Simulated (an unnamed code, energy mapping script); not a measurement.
# YNiO2 in the infinite layer structure: exchange couplings from total energies

Wanted: the magnetic order of YNiO2 in the infinite layer structure, its couplings and an estimate of its ordering temperature, by PBEsol+U (4.8 eV).

Main program and level: unnamed code; PBEsol with U = 4.8 eV on Ni d, ortho-atomic projectors, high accuracy preset; plane waves, U on orthogonalised atomic orbitals unless named otherwise, collinear spin, no spin–orbit coupling.

### Step 1. The structure

The structure is tetragonal, space group P4/mmm (No. 123). Conventional cell: a = 3.932 Å, b = 3.932 Å, c = 3.103 Å, α = 90.00°, β = 90.00°, γ = 90.00°. Nearest to Y lie 8 O at 2.50 Å. Nearest to Ni lie 4 O at 1.97 Å. O has 2 Ni at 1.97 Å and 4 Y at 2.50 Å nearest. infinite layer prototype, lattice guessed from radii. Farther neighbours and most contacts between anions are not listed.

This cell was built for the study (infinite layer prototype, lattice guessed from radii), not taken from an experiment; the compound need not form in this structure.

The cell was relaxed beforehand in the unnamed code under PBE with U = 6 eV on Ni d, ortho-atomic projectors, from parallel moments.

The U corrects the self-interaction that lets semilocal functionals spread d and f electrons too far. Its value here is typed, not computed. Settings are also changed on purpose: high accuracy preset.

### Step 2. A run to fix the orbital filling

A corrected shell can settle in several orbital fillings. One parallel run, with an occupation width a fifth wider than the orders use, therefore is to supply the occupation matrices. All orders start from them.

input.yaml

```yaml
crystal:
  lattice:
    - [3.932394766, 0.0, 0.0]
    - [0.0, 3.932394766, 0.0]
    - [0.0, 0.0, 3.103120039]
  atoms:
    - { symbol: "Y", position: [0.5, 0.5, 0.5] }
    - { symbol: Ni, position: [0.0, 0.0, 0.0], spin: 2.0 }
    - { symbol: O, position: [0.5, 0.0, 0.0] }
    - { symbol: O, position: [0.0, 0.5, 0.0] }
magnetization:
  spin_polarized: true
kpoints:
  mp_grid: { grid: [9, 9, 12] }
hamiltonian:
  xc: pbesol
  hubbard:
    sites: [{ species: Ni, l: d, u_eff: 4.8 }]
    projectors: ortho-atomic
scf:
  occupations: { method: fermi_dirac, width: 0.06 }
output:
  eigenvalues: true
accuracy: high
```

Command:

```
> dft run input.yaml --threads 4 --pin off --max-ram 8192MiB --backend cpu --events-out ev --progress --plain --runs-dir out
```

Numbers of over 12 decimals in the logs are rounded to 6 here.

The program printed:

```text
Engine: dft, aarch64-unknown-linux-gnu
Pseudopotentials: kind: paw
Pseudopotential: Y, paw, valence charge 11, recommended cutoff 420 eV (normal), Y.paw
Pseudopotential: Ni, paw, valence charge 18, recommended cutoff 420 eV (normal), Ni.paw
Pseudopotential: O, paw, valence charge 6, recommended cutoff 420 eV (normal), O.paw
Functional definition: PBEsol
  exchange = pbesol_x
  correlation = pbesol_c
Crystal: 4 atoms, lattice volume = 47.986 Å³
Basis set: ecut = 420 eV, 947 PW (Γ)
Bands: 26, of which v1, the nominal top of the filled ones, is band 21 counted from 1 (20 counted from 0)
Symmetry: 16 space group operations
Space group: P4/mmm (ITA 123), of the structure as read, at distance tolerance 3.6e-5 Å
Magnetic group: BNS 123.339 (UNI 999), of the structure as read, at distance tolerance 3.6e-5 Å
k-points: 105 of 972
Non-local potential: Y, projectors of the file, l = 0: 3, l = 1: 2, l = 2: 2, l = 3: 1
Non-local potential: Ni, projectors of the file, l = 0: 3, l = 1: 2, l = 2: 3, l = 3: 1
Non-local potential: O, projectors of the file, l = 0: 2, l = 1: 2, l = 2: 1
PAW form: soft (Blöchl's): semilocal exchange-correlation on the pseudo side does not see the compensation charge
PAW frozen core: Y, regenerated for the run's functional, and the local potential with it (the file was generated under x = pbe(κ = 0.804, μ = 0.219515), c = pbe(β = 0.066725))
PAW frozen core: Ni, regenerated for the run's functional, and the local potential with it (the file was generated under x = pbe(κ = 0.804, μ = 0.219515), c = pbe(β = 0.066725))
PAW frozen core: O, regenerated for the run's functional, and the local potential with it (the file was generated under x = pbe(κ = 0.804, μ = 0.219515), c = pbe(β = 0.066725))
PAW one-centre angular grid: Y, 590 points (default); XC on 64 Gauss nodes
PAW one-centre angular grid: Ni, 590 points (default); XC on 64 Gauss nodes
PAW one-centre angular grid: O, 110 points (default); XC on 64 Gauss nodes
Initial density: superposition of atomic densities (chi_scale 0.1, normalization cell, long waves kept (reshape's long-wave potential 0.00 eV rms))
Starting moments: Σ|m| = 2 μB on 1 of 4 sites
Initial wavefunctions: pseudopotential atomic-orbital guess
Functional: x = pbesol(κ = 0.804, μ = 0.123457), c = pbesol(β = 0.046)
SCF iter   1: F=—  HF=-10725.877103 eV  |F-HF|=—  |Δ(HF+E_count)|=         —  Δρ=2.32e-1 (↑5.62e-2 ↓2.32e-1)  dr2=2.53e1  dr2_m=5.02e0  M=0.341 μB ∫|m|=0.431 μB  β_m=0.30  ethr=3.10e-3  ⟨swp⟩=5.3  Hψ=19530  notcnv=0
preconditioner: auto → Kerker (q_TF=auto, 2.658 Å⁻¹)  [metal: Δε(μ)=0.022 eV  Ē_g=13.643 eV  σ=0.060 eV  W_gap=0.09  n_scr=18 (ndim 8)  ℏωp=29.8 eV  f_vac=0.000  D(μ)=1.27/eV (n_scr^D=6)]
[...]
spin-set hold released at iteration 15 (site moments' squared step at or under half its running peak, from the soft ceiling on): the magnetisation degrees of freedom join the quasi-Newton model from the next iteration; the mixer history was flushed
[...]
SCF 1 converged in 21 iterations: F = -10723.755745 eV  dr2 = 8.22e-9
[...]
Symmetry: 1 space group operations
k-points: 487 of 972 (time reversal used)
[...]
spin=Collinear: Kerker preconditioning applied to the charge; magnetization (m = ρ↑ − ρ↓) channel mixes plain (no charge-response kernel on spin).
[...]
SCF 2 converged in 14 iterations: F = -10723.755745 eV  dr2 = 4.57e-9
an SCF from ferromagnetic starting moments (0.00, 2.00, 0.00, 0.00 Bohr magnetons, atom by atom) closed no lower than the state that the run had reached (-0.00 meV in free energy), which stands; the SCF set out from the atoms and, under a Hubbard term, can stand on another filling of the shells than the run's state, so that by this SCF it is not known whether that order lies lower
SCF converged after 21 iterations
Magnetization: 0.8746 μB (20.9373 up, 20.0627 down)
Absolute magnetization: 0.9584 μB (∫|ρ↑−ρ↓|, with the PAW one-centre terms)
Spin contamination: 0.0264 ħ² per cell (⟨S²⟩ above its minimum at these occupations)
Per-site moments (μB) at R_I (Å): [(-0.00323992, 1.033168), (0.837265, 0.811056), (0.012383, 0.811056), (0.012383, 0.811056)]
Free energy (F): -10723.755745 eV
Harris-Foulkes:  -10723.755745 eV  (|F-HF|=1.36e-9)
Internal energy: -10723.749893 eV  (E = F + TS)
E sigma→0 (E₀):  -10723.752819 eV
Entropy (-TS):   -0.005851 eV (-1.463 meV/atom)
Fermi energy:    13.735421 eV
--- Per-component energies (eV) ---
  E_band       = -408.630963
  E_kinetic    = 935.814780
  E_local      = -5490.664861  (includes V_loc(G=0)·N_el)
  E_nonlocal   = 796.873660
  E_hartree    = 2262.555606
  E_xc         = -401.365980
  E_vxc        = -493.872690  (∫ρ·V_xc dr)
  E_hubbard    = 1.195362  (on-site DFT+U / exact-exchange correction)
  E_vhub       = -18.641964  (the Hubbard potential's part of the band-sum identity)
  E_paw        = -4680.886931  (= ΣΔE_a)
  E_vpaw       = -663.254920  (= ΣTr[D̂ρ^β])
  E_aug_tail   = 0.005286  (compensation charges beyond the density's cutoff)
  E_ewald      = -4147.693453
  E_core_change = 0.416637  (= ΣΔE_core)
  E_smearing   = -0.005851  (= −TS)
  E_closure    = 0.000000  (closes the sum)
  Σ components = -10723.755745   (vs F -10723.755745, Δ=0.00e0)
--- Band table (eV; the first three rows and the last of 210) ---
  k-point 0 ↑: bands = [... 17 lower, 10.2433, 10.4415, 10.4528, 10.4528, 12.8942, 14.8632, 16.3907, 16.7532, ... 1 higher]
  k-point 1 ↑: bands = [... 17 lower, 10.1980, 10.2563, 10.4536, 10.4536, 13.1408, 15.0543, 16.6532, 16.7724, ... 1 higher]
  k-point 2 ↑: bands = [... 17 lower, 10.1756, 10.4158, 10.4158, 10.5529, 13.8403, 15.5866, 16.8270, 17.2991, ... 1 higher]
  k-point 104 ↓: bands = [... 17 lower, 12.0300, 12.0768, 12.8411, 12.9312, 16.3340, 16.3992, 17.8108, 18.0447, ... 1 higher]
Occupation matrices written to <dir>
```

Run time: 50 s. Hardware: 4 threads of Arm Neoverse V2, shared host; peak memory 1.4 GiB; 3.2 min of CPU time.

In the SCF lines HF is the Harris–Foulkes energy and dr2 the Hartree energy of the density residual, in eV; the loop may stop once dr2 is under the threshold and the program's other checks hold. Hψ counts applications of the Hamiltonian.

This step gave:

```yaml
final_state: ferromagnetic
electrons_in_the_corrected_shells: 8.764 e
largest_moment: 0.837 μB
```

### Step 3. Parallel start in cell A (8 atoms)

Each cell gets its own parallel run on the same mesh, so that most of the mesh error cancels in the differences.

input.yaml

```yaml
crystal:
  lattice:
    - [3.932394766, 0.0, 0.0]
    - [0.0, 3.932394766, 3.103120039]
    - [0.0, -3.932394766, 3.103120039]
  atoms:
    - { symbol: "Y", position: [0.5, 0.5, 0.0] }
    - { symbol: "Y", position: [0.5, 0.0, 0.5] }
    - { symbol: Ni, position: [0.0, 0.0, 0.0], spin: 2.0 }
    - { symbol: Ni, position: [0.0, 0.5, 0.5], spin: 2.0 }
    - { symbol: O, position: [0.5, 0.0, 0.0] }
    - { symbol: O, position: [0.5, 0.5, 0.5] }
    - { symbol: O, position: [0.0, 0.25, 0.75] }
    - { symbol: O, position: [0.0, 0.75, 0.25] }
magnetization:
  spin_polarized: true
kpoints:
  mp_grid: { grid: [9, 8, 8] }
hamiltonian:
  xc: pbesol
  hubbard:
    sites:
      - { species: Ni, l: d, u_eff: 4.8 }
      - { site: 2, l: d, u_eff: 4.8, starting_ns: [{ spin: up, occupation_matrix: ni2_major }, { spin: down, occupation_matrix: ni2_minor }] }
      - { site: 3, l: d, u_eff: 4.8, starting_ns: [{ spin: up, occupation_matrix: ni2_major }, { spin: down, occupation_matrix: ni2_minor }] }
    projectors: ortho-atomic
    occupation_matrices:
      ni2_major:
        matrix:
          - [0.921, 0.0, 0.0, 0.0, 0.0]
          - [0.0, 0.979, 0.0, 0.0, 0.0]
          - [0.0, 0.0, 0.979, 0.0, 0.0]
          - [0.0, 0.0, 0.0, 0.935, 0.0]
          - [0.0, 0.0, 0.0, 0.0, 0.985]
      ni2_minor:
        matrix:
          - [0.88, 0.0, 0.0, 0.0, 0.0]
          - [0.0, 0.973, 0.0, 0.0, 0.0]
          - [0.0, 0.0, 0.973, 0.0, 0.0]
          - [0.0, 0.0, 0.0, 0.157, 0.0]
          - [0.0, 0.0, 0.0, 0.0, 0.982]
scf:
  occupations: { method: fermi_dirac, width: 0.05 }
output:
  eigenvalues: true
accuracy: high
```

The program printed:

```text
[...]
Crystal: 8 atoms, lattice volume = 95.972 Å³
Basis set: ecut = 420 eV, 1895 PW (Γ)
Bands: 52, of which v1, the nominal top of the filled ones, is band 41 counted from 1 (40 counted from 0)
Symmetry: 16 space group operations
[...]
k-points: 105 of 576
[...]
Starting moments: Σ|m| = 4 μB on 2 of 8 sites
[...]
SCF iter   1: F=—  HF=-21453.455259 eV  |F-HF|=—  |Δ(HF+E_count)|=         —  Δρ=2.02e-1 (↑4.98e-2 ↓2.02e-1)  dr2=3.87e1  dr2_m=7.09e0  M=1.347 μB ∫|m|=1.387 μB  β_m=0.30  ethr=3.10e-3  ⟨swp⟩=5.9  Hψ=35775  notcnv=0  defer=30
[...]
SCF iter  20: F=-21447.509135 eV  HF=-21447.509135 eV  |F-HF|=8.03e-9  |Δ(HF+E_count)|=   7.11e-8  Δρ=2.46e-6 (↑1.88e-6 ↓2.46e-6)  dr2=1.01e-8  dr2_m=9.29e-10  M=1.758 μB ∫|m|=1.928 μB  ethr=7.45e-11  ⟨swp⟩=1.0  Hψ=30521  notcnv=0
SCF 1 converged in 20 iterations: F = -21447.509135 eV  dr2 = 1.01e-8
[...]
SCF converged after 20 iterations
Magnetization: 1.7576 μB (41.8788 up, 40.1212 down)
Absolute magnetization: 1.9256 μB (∫|ρ↑−ρ↓|, with the PAW one-centre terms)
[...]
Per-site moments (μB) at R_I (Å): [(-0.00322699, 1.033168), (-0.00322699, 1.033168), (0.839630, 0.811056), (0.839630, 0.811056), (0.013224, 0.811056), (0.013224, 0.811056), (0.013532, 0.811056), (0.013532, 0.811056)]
Free energy (F): -21447.509135 eV
[...]
Internal energy: -21447.500028 eV  (E = F + TS)
E sigma→0 (E₀):  -21447.504581 eV
Entropy (-TS):   -0.009107 eV (-1.138 meV/atom)
Fermi energy:    13.725945 eV
[...]
--- Specified on-site occupations, and those of the state reported ---
  electrons in the specified blocks: 17.5280 specified, 17.5285 found
  site 2 (l=d) ↑: largest change of an orbital's occupation 0.0019; electrons 4.7990 specified, 4.8014 found; spectral distance 0.0019
[...]
site 3 (l=d) ↓: largest change of an orbital's occupation 0.0007; electrons 3.9650 specified, 3.9628 found; spectral distance 0.0011
[...]
--- Band table (eV; the first three rows and the last of 210) ---
  k-point 0 ↑: bands = [... 37 lower, 10.4554, 11.0456, 11.0621, 11.3559, 12.4847, 12.8956, 14.8643, 16.3895, ... 7 higher]
  k-point 1 ↑: bands = [... 37 lower, 10.6615, 11.0297, 11.0427, 11.3171, 12.3714, 13.0810, 15.0765, 16.5644, ... 7 higher]
  k-point 2 ↑: bands = [... 37 lower, 10.9047, 10.9764, 10.9825, 11.2164, 12.1061, 13.6068, 15.6134, 16.6632, ... 7 higher]
  k-point 104 ↓: bands = [... 37 lower, 12.2345, 12.2672, 12.6114, 15.4464, 16.3844, 16.4828, 16.6825, 17.1783, ... 7 higher]
Occupation matrices written to <dir>
```

Wall time 29 s (4 threads); peak memory 1.1 GiB; 1.9 min of CPU time.

Spin moment in the sphere by atom:

| atom | spin moment in the sphere (μB) |
| --- | --- |
| Y1 | -0.003 |
| Y2 | -0.003 |
| Ni3 | 0.840 |
| Ni4 | 0.840 |
| O5 | 0.013 |
| O6 | 0.013 |
| O7 | 0.014 |
| O8 | 0.014 |

The run ends ferromagnetic.

### Step 4. Compensated +− start in cell A (8 atoms)

This order reverses 2 of the 2 neighbours at 3.10 Å, 2 of the 4 neighbours at 3.93 Å and 4 of the 8 neighbours at 5.01 Å, counted for an average magnetic atom.

input.yaml: that of step 3 with these lines changed.

```diff
@@ -9,3 +9,3 @@
     - { symbol: Ni, position: [0.0, 0.0, 0.0], spin: 2.0 }
-    - { symbol: Ni, position: [0.0, 0.5, 0.5], spin: 2.0 }
+    - { symbol: Ni, position: [0.0, 0.5, 0.5], spin: -2.0 }
     - { symbol: O, position: [0.5, 0.0, 0.0] }
@@ -24,3 +24,3 @@
       - { site: 2, l: d, u_eff: 4.8, starting_ns: [{ spin: up, occupation_matrix: ni2_major }, { spin: down, occupation_matrix: ni2_minor }] }
-      - { site: 3, l: d, u_eff: 4.8, starting_ns: [{ spin: up, occupation_matrix: ni2_major }, { spin: down, occupation_matrix: ni2_minor }] }
+      - { site: 3, l: d, u_eff: 4.8, starting_ns: [{ spin: up, occupation_matrix: ni2_minor }, { spin: down, occupation_matrix: ni2_major }] }
     projectors: ortho-atomic
```

The program printed:

```text
[...]
Crystal: 8 atoms, lattice volume = 95.972 Å³
Basis set: ecut = 420 eV, 1895 PW (Γ)
Bands: 52, of which v1, the nominal top of the filled ones, is band 41 counted from 1 (40 counted from 0)
Symmetry: 8 space group operations
[...]
k-points: 105 of 576
[...]
Starting moments: Σ|m| = 4 μB on 2 of 8 sites
Starting magnetic order: antiferromagnet; a translation exchanges its spin sublattices: spin-degenerate at every k-point
[...]
SCF iter   1: F=—  HF=-21453.570274 eV  |F-HF|=—  |Δ(HF+E_count)|=         —  Δρ=1.42e-1 (↑1.42e-1 ↓1.42e-1)  dr2=3.68e1  dr2_m=6.31e0  M=0.000 μB ∫|m|=1.592 μB  β_m=0.30  ethr=3.10e-3  ⟨swp⟩=5.8  Hψ=17558  notcnv=0  defer=67
[...]
SCF iter   6: F=—  HF=-21447.408421 eV  |F-HF|=—  |Δ(HF+E_count)|=   5.75e-2  Δρ=3.15e-3 (↑3.15e-3 ↓3.15e-3)  dr2=2.63e-2  dr2_m=6.70e-4  M=0.000 μB ∫|m|=2.101 μB  β_m=0.30  ethr=6.37e-5  ⟨swp⟩=2.5  Hψ=8301  notcnv=0  defer=375
[...]
spin-set hold released at iteration 6 (site moments contracting): the magnetisation degrees of freedom join the quasi-Newton model from the next iteration; the mixer history was flushed
SCF iter   7: F=—  HF=-21447.430420 eV  |F-HF|=—  |Δ(HF+E_count)|=   2.20e-2  Δρ=1.51e-3 (↑1.51e-3 ↓1.51e-3)  dr2=3.26e-3  dr2_m=7.84e-4  M=0.000 μB ∫|m|=2.097 μB  β_m=0.57  ethr=3.20e-5  ⟨swp⟩=2.0  Hψ=6468  notcnv=0  defer=375
[...]
SCF iter  15: F=-21447.457644 eV  HF=-21447.457644 eV  |F-HF|=1.93e-9  |Δ(HF+E_count)|=   6.08e-8  Δρ=4.17e-6 (↑4.17e-6 ↓4.17e-6)  dr2=2.14e-8  dr2_m=5.58e-9  M=0.000 μB ∫|m|=2.068 μB  ethr=1.22e-10  ⟨swp⟩=8.3  Hψ=18126  notcnv=0
SCF 1 converged in 15 iterations: F = -21447.457644 eV  dr2 = 2.14e-8
[...]
SCF converged after 15 iterations
Magnetization: 0.0000 μB (41.0000 up, 41.0000 down)
Absolute magnetization: 2.0665 μB (∫|ρ↑−ρ↓|, with the PAW one-centre terms)
[...]
Per-site moments (μB) at R_I (Å): [(-3.4145083949947003e-16, 1.033168), (3.4145083949947003e-16, 1.033168), (0.889942, 0.811056), (-0.889942, 0.811056), (0.035440, 0.811056), (-0.035440, 0.811056), (-7.183962331554784e-19, 0.811056), (7.236475384580743e-18, 0.811056)]
Free energy (F): -21447.457644 eV
[...]
Internal energy: -21447.446991 eV  (E = F + TS)
E sigma→0 (E₀):  -21447.452317 eV
Entropy (-TS):   -0.010653 eV (-1.332 meV/atom)
Fermi energy:    13.346670 eV
[...]
--- Specified on-site occupations, and those of the state reported ---
  electrons in the specified blocks: 17.5280 specified, 17.5498 found
[...]
--- Band table (eV; the first three rows and the last of 210) ---
  k-point 0 ↑: bands = [... 37 lower, 10.9901, 11.4554, 11.8281, 12.4261, 13.0193, 15.0145, 16.1697, 16.4709, ... 7 higher]
  k-point 1 ↑: bands = [... 37 lower, 11.0328, 11.4390, 11.7954, 12.3781, 13.1649, 15.2080, 16.1750, 16.5527, ... 7 higher]
  k-point 2 ↑: bands = [... 37 lower, 11.2238, 11.3924, 11.7027, 12.2261, 13.6363, 15.6928, 16.1717, 16.6506, ... 7 higher]
  k-point 104 ↓: bands = [... 37 lower, 12.1655, 12.1946, 12.2127, 13.3099, 15.3673, 16.5451, 16.6243, 16.9269, ... 7 higher]
Occupation matrices written to <dir>
```

Run time: 10 s. Hardware: 4 threads; peak memory 1.1 GiB.

Spin moment in the sphere by atom:

| atom | spin moment in the sphere (μB) |
| --- | --- |
| Y1 | 0.000 |
| Y2 | 0.000 |
| Ni3 | 0.890 |
| Ni4 | -0.890 |
| O5 | 0.035 |
| O6 | -0.035 |
| O7 | 0.000 |
| O8 | 0.000 |

The run ends antiferromagnetic, 26.13 meV a magnetic atom above the parallel order of its cell (energies taken at zero occupation width, not the printed F).

### Step 5. Run 3 (parallel; cell B, 8 atoms)

The parallel order again, as the reference for this cell.

This run holds the same structure in another cell (a 3.932 → 3.103 Å, b 5.009 → 5.561 Å, c 5.009 → 5.561 Å, α 103.4 → 90.0°).

input.yaml: that of step 4 with these lines changed.

```diff
@@ -2,5 +2,5 @@
   lattice:
-    - [3.932394766, 0.0, 0.0]
-    - [0.0, 3.932394766, 3.103120039]
-    - [0.0, -3.932394766, 3.103120039]
+    - [0.0, 0.0, -3.103120039]
+    - [3.932394766, 3.932394766, 0.0]
+    - [3.932394766, -3.932394766, 0.0]
   atoms:
@@ -9,5 +9,5 @@
     - { symbol: Ni, position: [0.0, 0.0, 0.0], spin: 2.0 }
-    - { symbol: Ni, position: [0.0, 0.5, 0.5], spin: -2.0 }
-    - { symbol: O, position: [0.5, 0.0, 0.0] }
-    - { symbol: O, position: [0.5, 0.5, 0.5] }
+    - { symbol: Ni, position: [0.0, 0.5, 0.5], spin: 2.0 }
+    - { symbol: O, position: [0.0, 0.25, 0.25] }
+    - { symbol: O, position: [0.0, 0.75, 0.75] }
     - { symbol: O, position: [0.0, 0.25, 0.75] }
@@ -17,3 +17,3 @@
 kpoints:
-  mp_grid: { grid: [9, 8, 8] }
+  mp_grid: { grid: [12, 7, 7] }
 hamiltonian:
@@ -24,3 +24,3 @@
       - { site: 2, l: d, u_eff: 4.8, starting_ns: [{ spin: up, occupation_matrix: ni2_major }, { spin: down, occupation_matrix: ni2_minor }] }
-      - { site: 3, l: d, u_eff: 4.8, starting_ns: [{ spin: up, occupation_matrix: ni2_minor }, { spin: down, occupation_matrix: ni2_major }] }
+      - { site: 3, l: d, u_eff: 4.8, starting_ns: [{ spin: up, occupation_matrix: ni2_major }, { spin: down, occupation_matrix: ni2_minor }] }
     projectors: ortho-atomic
```

The program printed:

```text
[...]
Crystal: 8 atoms, lattice volume = 95.972 Å³
Basis set: ecut = 420 eV, 1879 PW (Γ)
Bands: 52, of which v1, the nominal top of the filled ones, is band 41 counted from 1 (40 counted from 0)
Symmetry: 32 space group operations
[...]
k-points: 70 of 588
[...]
Starting moments: Σ|m| = 4 μB on 2 of 8 sites
[...]
k-point 1 ↑: bands = [... 37 lower, 10.8156, 11.0426, 11.7282, 11.7613, 13.0085, 14.2316, 15.1393, 15.2987, ... 7 higher]
  k-point 2 ↑: bands = [... 37 lower, 11.1244, 11.4772, 11.5681, 11.6862, 13.3319, 13.7010, 14.8791, 15.7927, ... 7 higher]
  k-point 69 ↓: bands = [... 37 lower, 11.8981, 12.6367, 12.6552, 15.7752, 16.4130, 16.4387, 16.5075, 16.6875, ... 7 higher]
Occupation matrices written to <dir>
[key lines of the parts left out:]
SCF converged after 20 iterations
Magnetization: 1.7913 μB (41.8956 up, 40.1044 down)
Free energy (F): -21447.508338 eV
Fermi energy:    13.699671 eV
```

Run time: 18 s. Hardware: 4 threads; peak memory 0.87 GiB; 69 s of CPU time.

The run ends ferromagnetic. For each magnetic atom its energy differs from the parallel run of the first cell by 0.32 meV, an error that one common reference would have brought in.

[end of part 1 of 3]

[Logs and program files are shortened in this print: banners, set-up blocks, solver, clock and traceback lines can be left out without a mark of their own.]

[Logs are printed without paths, hosts, clocks, repeated set-up lines and the standing remarks that a program may print on its own settings, such as how far it seeks lower states.]

[Hosts, paths, dates, database ids (printed as entryN), source tags and the programs' standing remarks are cut or masked in the printed files.]

[Where a cell is said to come from a database of computed structures, the database is the Materials Project.]
